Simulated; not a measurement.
# 1 ML Cr on Pd(001), 2 substrate layers: parallel and opposed starts

Aim: find out whether 1 ML Cr on Pd(001), 2 substrate layers carries moments, and which collinear order costs least.

Program: an electronic-structure code. Level of theory: PBEsol; plane-wave spin-polarised DFT, collinear, PAW, relaxation of atoms; PAW set soft_1. Results are calculated unless marked as measured.

Report form: the programs' logs are mostly left out.

## 1. The starting structure

The cell holds 3 atoms: 2 Pd and 1 Cr. Cell: a = 2.753 Å, b = 2.753 Å, c = 17.754 Å, α = 90.0°, β = 90.0°, γ = 90.0°. pseudomorphic film on the measured substrate lattice, hard-sphere layer spacings, unrelaxed, 14 A of vacuum. Vacuum lies along c.

## 2. Coarse relaxation

The atoms that the input leaves free are moved downhill until their forces fall under the threshold; the cell stays fixed.

File input.yaml:

```yaml
crystal:
  lattice:
    - [2.752767, 0.0, 0.0]
    - [0.0, 2.752767, 0.0]
    - [0.0, 0.0, 17.754126]
  atoms:
    - { symbol: Pd, position: [0.0, 0.0, 0.394275] }
    - { symbol: Pd, position: [0.5, 0.5, 0.503911] }
    - { symbol: Cr, position: [0.0, 0.0, 0.605725], spin: 2.5 }
magnetization:
  spin_polarized: true
kpoints:
  mp_grid: { grid: [12, 12, 1] }
hamiltonian:
  xc: pbesol
  pseudopotentials: { kind: paw, paw: { folder: soft_1 }, xc_functional: pbe }
scf:
  occupations: { method: fermi_dirac, width: 0.05 }
  lower_state_search: "off"
relax:
  adjacent_minimum: "off"
  f_tol: 0.05
  max_steps: 40
```

The run is started by

```
$ dft run input.yaml --threads 4 --pin off --max-ram 8192MiB --backend cpu --events-out ev --progress --plain --runs-dir out
```

Elapsed: 12 s, on 4 threads of Arm Neoverse V2, shared host; peak memory 0.5 GiB; 47 s of CPU time.

Step by step:

```tsv
step	energy less that of the first step (eV)	largest force component (eV/Å)
1	0.0000	0.5806
2	-0.0285	0.0617
3	-0.0286	0.0232
```

The run keeps the 8 symmetry operations that it works with, so distortions that break them were not tested.

The atoms that moved most (Å):

```tsv
atom	dx	dy	dz	length
Cr3	0.000	0.000	-0.060	0.060
Pd2	0.000	0.000	0.041	0.041
Pd1	0.000	0.000	0.019	0.019
```

Final coordinates:

```xyz
3
Lattice="2.7528 0.0000 0.0000 0.0000 2.7528 0.0000 0.0000 0.0000 17.7541" Properties=species:S:1:pos:R:3
Pd    0.0000    0.0000    7.0191
Pd    1.3764    1.3764    8.9870
Cr    0.0000    0.0000   10.6945
```

The relaxation ends 9.5 meV an atom lower, with a largest force component of 0.023 eV/Å.

## 3. Relaxation

Starting from the last geometry, the atoms are relaxed further.

input.yaml, the sections that differ from step 2:

```yaml
crystal:
  lattice:
    - [2.752767, 0.0, 0.0]
    - [0.0, 2.752767, 0.0]
    - [0.0, 0.0, 17.754126]
  atoms:
    - { symbol: Pd, position: [0.0, 0.0, 0.39534837] }
    - { symbol: Pd, position: [0.5, 0.5, 0.50619498] }
    - { symbol: Cr, position: [0.0, 0.0, 0.60236765], spin: 2.5 }
kpoints:
  mp_grid: { grid: [16, 16, 1] }
relax:
  adjacent_minimum: "off"
  f_tol: 0.01
  max_steps: 60
# magnetization, hamiltonian, scf: as in step 2
```

Wall time 21 s (4 threads); peak memory 0.58 GiB.

The steps of the relaxation:

```tsv
step	energy less that of the first step (eV)	largest force component (eV/Å)
1	0.0000	0.1003
2	-0.0008	0.0441
3	-0.0009	0.0066
4	-0.0009	0.0066
```

The run keeps the 8 symmetry operations that it works with, so distortions that break them were not tested.

The atoms that moved most (Å):

```tsv
atom	dx	dy	dz	length
Cr3	0.000	0.000	-0.012	0.012
Pd1	0.000	0.000	0.009	0.009
```

Final coordinates:

```cif
data_structure
_symmetry_space_group_name_H-M 'P 1'
_symmetry_Int_Tables_number 1
_cell_length_a 2.7528
_cell_length_b 2.7528
_cell_length_c 17.7541
_cell_angle_alpha 90.000
_cell_angle_beta 90.000
_cell_angle_gamma 90.000
_cell_volume 134.54
loop_
_atom_site_label
_atom_site_type_symbol
_atom_site_fract_x
_atom_site_fract_y
_atom_site_fract_z
_atom_site_occupancy
Pd1 Pd 0.00000 0.00000 0.39586 1
Pd2 Pd 0.50000 0.50000 0.50639 1
Cr3 Cr 0.00000 0.00000 0.60167 1
```

The relaxation ends 0.3 meV an atom lower, with a largest force component of 0.0066 eV/Å.

## 4. Run 1 (ferro +)

A self-consistent run from these starting moments shows which magnetic state they lead to.

All moments start parallel, the simplest order.

input.yaml, the sections that differ from step 3:

```yaml
crystal:
  lattice:
    - [2.752767, 0.0, 0.0]
    - [0.0, 2.752767, 0.0]
    - [0.0, 0.0, 17.754126]
  atoms:
    - { symbol: Pd, position: [0.0, 0.0, 0.39585517] }
    - { symbol: Pd, position: [0.5, 0.5, 0.50638795] }
    - { symbol: Cr, position: [0.0, 0.0, 0.60166788], spin: 2.5 }
checkpoint:
  write: ground.run
  compress: false
  write_wavefunctions: false
  write_every: 100000
# magnetization, kpoints, hamiltonian, scf: as in step 3
# relax: removed
```

The job ended after 9.8 s (4 threads; peak memory 0.54 GiB; 38 s of CPU time).

Site moment by atom:

```tsv
atom	site moment (μB)
Pd1	-0.07
Pd2	0.15
Cr3	3.32
```

The run ends ferromagnetic, with moments up to 3.32 μB.

## 5. Order 2, typed as antiferro q=(1/2,1/2,0) +−

Wavevectors q are in fractions of the reciprocal vectors of the first cell as typed.

Now an order with opposed moments, at the same cutoff and smearing.

This order needs a doubled cell of 6 atoms.

input.yaml, the sections that differ from step 4:

```yaml
crystal:
  lattice:
    - [5.505534, 0.0, 0.0]
    - [2.752767, 2.752767, 0.0]
    - [0.0, 0.0, 17.754126]
  atoms:
    - { symbol: Pd, position: [0.0, 0.0, 0.39585517] }
    - { symbol: Pd, position: [0.5, 0.0, 0.39585517] }
    - { symbol: Pd, position: [0.0, 0.5, 0.50638795] }
    - { symbol: Pd, position: [0.5, 0.5, 0.50638795] }
    - { symbol: Cr, position: [0.0, 0.0, 0.60166788], spin: 2.5 }
    - { symbol: Cr, position: [0.5, 0.0, 0.60166788], spin: -2.5 }
kpoints:
  mp_grid: { grid: [8, 16, 1] }
output:
  write_density: true
  write_potential: true
  elf: true
  volumetric_format: npy
# magnetization, hamiltonian, scf, checkpoint: as in step 4
```

It took 15 s on 4 threads; peak memory 1.2 GiB; 59 s of CPU time.

Site moment by atom:

```tsv
atom	site moment (μB)
Pd1	0.01
Pd2	-0.01
Pd3	0.00
Pd4	0.00
Cr5	3.08
Cr6	-3.08
```

The run ends antiferromagnetic, with moments up to 3.08 μB, 96.5 meV an atom below the first run in free energy.

## 6. Run 3 (antiferro q=(0,1/2,0) +−)

The density is converged from the given moments; the state reached depends on that start.

This order needs a doubled cell of 6 atoms.

This run holds the same structure in another cell (a 5.506 → 2.753 Å, b 3.893 → 5.506 Å, γ 45.0 → 90.0°).

input.yaml, the sections that differ from step 5:

```yaml
crystal:
  lattice:
    - [2.752767, 0.0, 0.0]
    - [0.0, 5.505534, 0.0]
    - [0.0, 0.0, 17.754126]
  atoms:
    - { symbol: Pd, position: [0.0, 0.0, 0.39585517] }
    - { symbol: Pd, position: [0.0, 0.5, 0.39585517] }
    - { symbol: Pd, position: [0.5, 0.25, 0.50638795] }
    - { symbol: Pd, position: [0.5, 0.75, 0.50638795] }
    - { symbol: Cr, position: [0.0, 0.0, 0.60166788], spin: 2.5 }
    - { symbol: Cr, position: [0.0, 0.5, 0.60166788], spin: -2.5 }
kpoints:
  mp_grid: { grid: [16, 8, 1] }
# magnetization, hamiltonian, scf, checkpoint: as in step 5
# output: removed
```

Wall time 16 s (4 threads); peak memory 1.2 GiB; 61 s of CPU time.

Site moment by atom:

```tsv
atom	site moment (μB)
Pd1	0.10
Pd2	-0.10
Pd3	0.00
Pd4	0.00
Cr5	3.17
Cr6	-3.17
```

The run ends antiferromagnetic, with moments up to 3.17 μB, 84.0 meV an atom below the first run in free energy.

## 7. Ranking

Lowest of the starts tried; no proof of the ground state. Ranking, by row:

```tsv
typed order	final state	order kept	energy over the lowest (meV an atom)	energy (meV a magnetic atom)	largest moment (μB)	net moment (μB a cell)	atoms
antiferro q=(1/2,1/2,0) +-	antiferromagnetic	yes	0	0	3.084	0	6
antiferro q=(0,1/2,0) +-	antiferromagnetic	yes	12.48	37.43	3.174	0	6
ferro +	ferromagnetic	yes	96.49	289.5	3.322	4.074	3
```

## 8. Check by the couplings

Couplings from a run on the lowest state (constrained moments), the nearest shells, then any above a tenth of the largest J:

```tsv
pair	distance (Å)	mean J (meV)	range within the shell (meV)
Cr–Cr	2.75	-26.7	0
Cr–Cr	3.89	-14.7	0
Cr–Cr	5.51	3.19	0
Cr–Cr	6.16	1.74	0
Cr–Cr	7.79	1.89	0
```

With E = −Σ J e·e over ordered pairs, summed pair by pair out to 8.26 Å, the orders cost (meV a magnetic atom):

```tsv
typed order	self-consistent	from the couplings
antiferro q=(1/2,1/2,0) +-	0.0	0.0
antiferro q=(0,1/2,0) +-	37.4	-25.1
ferro +	289.5	184.6
```

## 9. Outcome

```yaml
lowest_state_found: antiferromagnetic (typed antiferro q=(1/2,1/2,0) +−)
largest_site_moment_in_that_state: 3.08 μB
net_moment_a_cell_in_that_state: 0 μB
next_state: antiferromagnetic, 37.4 meV a magnetic atom higher
```

In words: Of the runs that finished, the antiferromagnetic state from the start «antiferro q=(1/2,1/2,0) +−» lies lowest, with moments up to 3.08 μB, 37 meV a magnetic atom below the next, another antiferromagnetic state. A coupling run on the lowest state with moments reads a negative rotation (-32 meV a cell at q = (0.00, -0.50, 0.00) of its cell, a point of a coarse mesh), so another order, collinear or not, may lie lower; for orders in the ranking the self-consistent energies outweigh this reading. The couplings rank the orders otherwise than the self-consistent runs; why was not tested.

**Limits.** Only free energies at a smearing of 0.05 eV are compared; with states at the Fermi level the differences shift at zero width. Only 3 distinct collinear end states were compared; further patterns, canted and longer-period orders are not in the ranking. The program's own search for lower states was off in the run that this rests on.

[Logs and program files are shortened in this print: banners, set-up blocks, solver, clock and traceback lines can be left out without a mark of their own.]

[Logs are printed without paths, hosts, clocks, repeated set-up lines and the standing remarks that a program may print on its own settings, such as how far it seeks lower states.]

[Hosts, paths, dates, database ids (printed as entryN), source tags and the programs' standing remarks are cut or masked in the printed files.]

[Where a cell is said to come from a database of computed structures, the database is the Materials Project.]
